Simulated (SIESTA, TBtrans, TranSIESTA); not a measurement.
# Green-function transport: 4 layers of Au in Al(111), on the host's in-plane sites (partly relaxed at zero bias, lead layers held), part 2 of 6

Aim: the current through 4 layers of Au in Al(111), on the host's in-plane sites (partly relaxed at zero bias, lead layers held) as the bias grows, with the potential solved under bias. The current runs along the third cell vector; the first and last atoms are layers of the leads.

SIESTA 5.4.2, TranSIESTA 5.4.2 and TBtrans 5.4.2; PBE, numerical atomic orbitals (SZP), PseudoDojo norm-conserving files converted to PSML; periodic bulk run (the session's first sound run).

So far. Step 2 (Relaxing the channel): One of the self-consistent cycles on the way hit its cap; the geometry one move past that of the least force is carried on. Step 3 (One principal layer of the lead): SIESTA lists orbital radii in bohr. The longest on the lead's atoms, 7.97 bohr, is 4.22 Å, so two such orbitals overlap up to 8.43 Å; the nearest atoms of layers two apart are 9.47 Å apart. The projectors of the pseudopotentials let the Hamiltonian reach a little farther than the overlap.

### 4. The junction at zero bias, case first run

This step: PBE, numerical atomic orbitals (SZP), PseudoDojo norm-conserving files converted to PSML; open system by non-equilibrium Green functions (TranSIESTA 5.4.2).

System of this step: 4 layers of Au in Al(111), on the host's in-plane sites as built, then partly relaxed. The cell holds 18 atoms: 14 Al and 4 Au. Its edges and angles: a = 2.857 Å, b = 2.857 Å, c = 42.915 Å, α = 90.0°, β = 90.0°, γ = 60.0°. Regions: left electrode layer, 3 atoms (3 Al); scattering region, 12 atoms (8 Al and 4 Au); right electrode layer, 3 atoms (3 Al). The structure's axis is c.

The scattering region is made self-consistent with the leads attached; the density comes from a contour in the complex plane, and the charge is free to flow in or out.

Input file DEV.fdf:

```
SystemLabel DEV
NumberOfAtoms 18
NumberOfSpecies 2
%block ChemicalSpeciesLabel
  1 13 Al
  2 79 Au
%endblock ChemicalSpeciesLabel
LatticeConstant 1.0 Ang
%block LatticeVectors
  2.856711 0.000000 0.000000
  1.428356 2.473985 0.000000
  0.000000 0.000000 42.914871
%endblock LatticeVectors
AtomicCoordinatesFormat Ang
%block AtomicCoordinatesAndAtomicSpecies
  0.000000 0.000000 1.166248 1
  1.428356 0.824662 3.498743 1
  2.856711 1.649323 5.831238 1
  0.000000 0.000000 8.175582 1
  1.428356 0.824662 10.566768 1
  2.856712 1.649323 12.953999 1
  0.000000 0.000000 15.225312 2
  1.428356 0.824662 17.829667 2
  2.856711 1.649323 20.420963 2
  0.000000 0.000000 23.023688 2
  1.428355 0.824662 25.295891 1
  2.856711 1.649323 27.683139 1
  0.000000 0.000000 30.073829 1
  1.428356 0.824662 32.415825 1
  2.856711 1.649323 34.747527 1
  0.000000 0.000000 37.083633 1
  1.428356 0.824662 39.416128 1
  2.856711 1.649323 41.748623 1
%endblock AtomicCoordinatesAndAtomicSpecies
XC.Functional GGA
XC.Authors PBE
PAO.BasisSize SZP
PAO.EnergyShift 0.01 Ry
PAO.SplitNorm 0.15
Mesh.Cutoff 300 Ry
ElectronicTemperature 300 K
Spin non-polarized
MaxSCFIterations 200
SCF.MustConverge true
SCF.DM.Tolerance 0.002
SCF.H.Tolerance 0.03 eV
TS.SCF.DM.Tolerance 0.0001
TS.SCF.H.Tolerance 2.205e-04 Ry
SCF.Mixer.Method Pulay
SCF.Mixer.Weight 0.05
SCF.Mixer.History 10
WriteMullikenPop 1
%block kgrid.MonkhorstPack
  10 0 0 0.0
  0 10 0 0.0
  0 0 2 0.0
%endblock kgrid.MonkhorstPack
%block TS.Elecs
  Left
  Right
%endblock TS.Elecs
%block TS.Elec.Left
  HS ELEC.TSHS
  DM-init bulk
  chemical-potential Left
  semi-inf-direction -A3
  electrode-position 1
  bulk true
  Eta 0.0001 eV
  Out-of-core true
  tbt.Out-of-core false
%endblock TS.Elec.Left
%block TS.Elec.Right
  HS ELEC.TSHS
  DM-init bulk
  chemical-potential Right
  semi-inf-direction +A3
  electrode-position end -1
  bulk true
  Eta 0.0001 eV
  Out-of-core true
  tbt.Out-of-core false
%endblock TS.Elec.Right
%block TS.ChemPots
  Left
  Right
%endblock TS.ChemPots
%block TS.ChemPot.Left
  mu V/2
  contour.eq
    begin
      C-Left
      T-Left
    end
%endblock TS.ChemPot.Left
%block TS.Contour.C-Left
  part circle
  from -130.0 eV + V/2 to -10 kT + V/2
  points 40
  method g-legendre
%endblock TS.Contour.C-Left
%block TS.Contour.T-Left
  part tail
  from prev to inf
  points 10
  method g-fermi
%endblock TS.Contour.T-Left
%block TS.ChemPot.Right
  mu -V/2
  contour.eq
    begin
      C-Right
      T-Right
    end
%endblock TS.ChemPot.Right
%block TS.Contour.C-Right
  part circle
  from -130.0 eV - V/2 to -10 kT - V/2
  points 40
  method g-legendre
%endblock TS.Contour.C-Right
%block TS.Contour.T-Right
  part tail
  from prev to inf
  points 10
  method g-fermi
%endblock TS.Contour.T-Right
TS.Elecs.Neglect.Principal true
TS.Contours.Eq.Pole 2.5 eV
%block TS.Contours.nEq
  neq
%endblock TS.Contours.nEq
%block TS.Contour.nEq.neq
  part line
  from -|V|/2 - 5 kT to |V|/2 + 5 kT
  delta 0.02 eV
  method mid-rule
%endblock TS.Contour.nEq.neq
Diag.ParallelOverK true
SaveElectrostaticPotential true
DM.UseSaveDM true
SolutionMethod transiesta
TS.Voltage 0 eV
TS.SCF.dQ.Converge false
TS.Contours.nEq.Eta 0.005 eV
```

Command:

```sh
> OMP_NUM_THREADS=1 mpirun -n 4 siesta DEV.fdf > main.scf0.out
```

What it wrote:

```text
[set-up: chosen lines alone; mixer, timer, moment and ruler lines and repeats of a warning are left out throughout]
                           *  WELCOME TO SIESTA  *
reinit: Reading from file DEV.fdf
reinit: System Label: DEV
Semicore shell(s) with  8 electrons included in the valence for Au
# WARNING: This information might be incomplete!
siesta: System type = bulk
initatomlists: Number of atoms, orbitals, and projectors:     18   178   352
redata: Spin configuration                          = none
redata: Mesh Cutoff                                 =   300.0000 Ry
redata: Max. number of SCF Iter                     =      200
Total number of electrons:   118.000000
siesta: k-grid: Number of k-points = 116
Electrode: Left has very few k-points in the semi-infinite direction, at least 20 is recommended.
ts: Voltage                                         =    0.0000 Volts
ts: Electronic temperature                          =  300.000000 K
ts: Solution method                                 =    BTD
ts:           >> Electrodes <<
ts: >> Left
ts:   Semi-infinite direction for electrode         = negative wrt. E3
ts:   Chemical shift                                =    0.000000 eV
ts:   Electronic temperature                        =  300.000000 K
ts:   Bulk H, S in electrode region                 =    T
ts: >> Right
ts:   Semi-infinite direction for electrode         = positive wrt. E3
ts:   Chemical shift                                =    0.000000 eV
ts:   Electronic temperature                        =  300.000000 K
ts:   Bulk H, S in electrode region                 =    T
ts:            >> Residual contour <<
ts:    Number of poles                              =   16
ts:          >> Equilibrium contour <<
 Left principal cell is extending out with 384 elements:
    Atom 3 connects with atom 1
    Orbital 25 connects with orbital 7
    Hamiltonian value: |H(25,4408)|@R=2 =  0.108E-06 eV
    Overlap          :  S(25,4408)|@R=2 =   0.00
 Right principal cell is extending out with 384 elements:
    Atom 1 connects with atom 3
    Orbital 7 connects with orbital 25
    Hamiltonian value: |H(7,6802)|@R=-2 =  0.108E-06 eV
    Overlap          :  S(7,6802)|@R=-2 =   0.00
Attempting to read DM, EDM from TSDE file... Failed...
Attempting to read DM from file... Failed...
transiesta: Initialization run using siesta
InitMesh: MESH = 30 x 30 x 450 = 405000
InitMesh: Mesh cutoff (required, used) =   300.000   303.887 Ry
[...]
iscf     Eharris(eV)        E_KS(eV)     FreeEng(eV)     dDmax    Ef(eV) dHmax(eV)
   scf:    1    11616.121030    -7487.386386    -7487.413165  1.088332 -2.113762**********
   scf:    2   214342.225820    44612.979716    44612.973242 12.222684-58.804708**********
   scf:    3   -12239.418102    12995.504513    12995.485207  9.508106-13.306328**********
   scf:    4    42234.583497    26937.682081    26937.669760  1.826059-22.314586**********
   scf:    5    27374.131690    27149.778362    27149.769544  0.711891-17.121660**********
   scf:    6    26921.763255    27035.193680    27035.187275  0.068704-16.521223**********
   scf:    7    27472.814493    27238.375943    27238.366976  1.739711-50.675191**********
   scf:    8   -25241.436942    -8822.162983    -8822.176790  4.170872 -3.054861**********
   scf:    9   989592.730501   296420.267710   296420.262946 19.407098 44.018547**********
   scf:   10   786874.377936   523243.988107   523243.940425 10.553371122.438719**********
   scf:   11   564916.400663   543917.288006   543917.277499  4.502932176.394363**********
   scf:   12   503161.451874   523405.076978   523405.006722  4.345687150.529075**********
[... 77 further cycles ...]
ts-scf:    6   -17201.304008   -17201.288131   -17201.288131  0.000503 -4.819949  0.171870
ts-q:         D        E1        C1        E2        C2         dQ
ts-q:    99.396     8.388     0.603     8.388     0.610 -0.287E-02
ts-scf:    7   -17201.307615   -17201.296601   -17201.296601  0.000172 -4.819949  0.052891
ts-q:    99.397     8.388     0.603     8.388     0.610 -0.234E-02
ts-scf:    8   -17201.304455   -17201.300253   -17201.300253  0.000139 -4.819949  0.045747
ts-q:    99.397     8.388     0.603     8.388     0.610 -0.256E-02
ts-scf:    9   -17201.297808   -17201.299155   -17201.299155  0.000251 -4.819949  0.025292
ts-q:    99.396     8.388     0.602     8.388     0.610 -0.295E-02
ts-scf:   10   -17201.294050   -17201.296807   -17201.296807  0.000230 -4.819949  0.021577
ts-q:    99.397     8.388     0.602     8.388     0.611 -0.257E-02
ts-scf:   11   -17201.298220   -17201.297324   -17201.297324  0.000501 -4.819949  0.047709
ts-q:    99.397     8.388     0.602     8.388     0.611 -0.300E-02
ts-scf:   12   -17201.293013   -17201.295400   -17201.295400  0.000073 -4.819949  0.017018
ts-q:    99.397     8.388     0.602     8.388     0.611 -0.297E-02
ts-scf:   13   -17201.295470   -17201.295417   -17201.295417  0.000008 -4.819949  0.017556
ts-q:    99.397     8.388     0.602     8.388     0.610 -0.310E-02
ts-scf:   14   -17201.293256   -17201.294407   -17201.294407  0.000084 -4.819949  0.007624
ts-q:    99.397     8.388     0.602     8.388     0.610 -0.302E-02
ts-scf:   15   -17201.295714   -17201.295016   -17201.295016  0.000057 -4.819949  0.008957
ts-q:    99.397     8.388     0.602     8.388     0.610 -0.296E-02
ts-scf:   16   -17201.296832   -17201.295894   -17201.295894  0.000046 -4.819949  0.004587
ts-q:    99.397     8.388     0.602     8.388     0.610 -0.294E-02
ts-scf:   17   -17201.296259   -17201.296065   -17201.296065  0.000020 -4.819949  0.001709
SCF Convergence by DM+H criterion
max |DM_out - DM_in|         :     0.0000202265
max |H_out - H_in|      (eV) :     0.0017085458
     Q(TS) - Q(dev)          :    -0.0029377375
SCF cycle converged after 17 iterations
[...]
siesta: E_KS(eV) =           -17002.8024
[...]
Max    0.628413    constrained
[...]
Max    0.628413    constrained
[...]
transiesta: Charge distribution, target =    118.00000
Total charge                  [Q]  :    117.99706
Device                        [D]  :     99.39657
Left                          [E1] :     8.38795
Left                 / device [C1] :     0.60208
Right                         [E2] :     8.38795
Right                / device [C2] :     0.61045
Other                         [O]  :      0.61205
Excess charge                [dQ]  : -2.93774E-03
[...]
siesta: Final energy (eV):
siesta:  Band Struct. =   -3187.206204
siesta:       Kinetic =    4914.185855
siesta:       Hartree =  108672.352496
siesta:         Edftu =       0.000000
siesta:       Eso     =       0.000000
siesta:    Ext. field =       0.000000
siesta:         Exch. =   -3017.542514
siesta:         Corr. =    -225.472843
siesta:     Bulk bias =       0.000000
siesta:   Exch.-corr. =   -3243.015357
siesta:  Ion-electron = -223003.660679
siesta:       Ion-ion =   95657.335282
siesta:       Ekinion =       0.000000
siesta: D3 dispersion =       0.000000
siesta:         Total =  -17002.802403
ts:         E-dN  =       0.000000
ts:     Band Stru =   -3023.478714
ts:       Kinetic =    4786.238884
ts:      Ion-elec = -223074.207370
ts:         Total =  -17201.296065
siesta:         Fermi =      -4.819949
siesta: Atomic forces (eV/Ang):
siesta:      1    0.000000   -0.000000   -0.001085
siesta:      2   -0.000001   -0.000001    0.022224
siesta:      3    0.000000    0.000001   -0.022789
siesta:      4   -0.000000    0.000000    0.204017
siesta:      5    0.000000   -0.000000    0.090727
siesta:      6    0.000002    0.000002    0.627026
siesta:      7   -0.000001   -0.000001    0.181399
siesta:      8    0.000000    0.000000    0.027439
siesta:      9   -0.000000   -0.000000   -0.029019
siesta:     10    0.000001    0.000001   -0.174386
siesta:     11   -0.000002   -0.000002   -0.628413
siesta:     12   -0.000000    0.000000   -0.092147
siesta:     13    0.000000   -0.000000   -0.154319
siesta:     14   -0.000001   -0.000001   -0.036139
siesta:     15    0.000001    0.000001   -0.001150
siesta:     16    0.000000   -0.000000    0.026907
siesta:     17   -0.000001   -0.000001   -0.037175
siesta:     18    0.000001    0.000001    0.000484
siesta: ----------------------------------------
siesta:    Tot    0.000000   -0.000000    0.003602
[...]
WARNING: BASIS_ENTHALPY and BASIS_HARRIS_ENTHALPY files are deprecated. They will be removed in future releases.
[...]
Mulliken Atomic Populations:
Atom #   charge [q] valence [e]  Species
     1    -0.000006    3.000006  Al
     2     0.000154    2.999846  Al
     3     0.004834    2.995166  Al
     4    -0.004122    3.004122  Al
     5     0.009262    2.990738  Al
     6    -0.185376    3.185376  Al
     7     0.158724   18.841276  Au
     8     0.018036   18.981964  Au
     9     0.017952   18.982048  Au
    10     0.158413   18.841587  Au
    11    -0.185173    3.185173  Al
    12     0.008978    2.991022  Al
    13     0.000478    2.999522  Al
    14    -0.000726    3.000726  Al
    15     0.000712    2.999288  Al
    16     0.001450    2.998550  Al
    17    -0.000654    3.000654  Al
    18     0.000002    2.999998  Al
--------------------
 Total     0.002938
[...]
Job completed
Job completed
```

Run time: 4.1 min. Hardware: 4 MPI ranks of Arm Neoverse V2, shared host; peak memory 1.1 GiB.

This step gave:

```
orbitals                         : 178
excess charge of the open region : -0.00294 e
```

The open region is not held to a fixed charge; it ends 0.0029 electron under neutrality, which is small. The largest force on an atom between the electrode layers and over 3 Å from them is 0.63 eV/Å.

(Continued in part 3 of 6.)

[Logs are printed without paths, hosts, clocks, repeated set-up lines and the standing remarks that a program may print on its own settings, such as how far it seeks lower states.]

[Hosts, paths, dates, database ids (printed as entryN), source tags and the programs' standing remarks are cut or masked in the printed files.]

[The hand estimate by Mott's formula is printed only where it lies within 25 % of the full integral.]
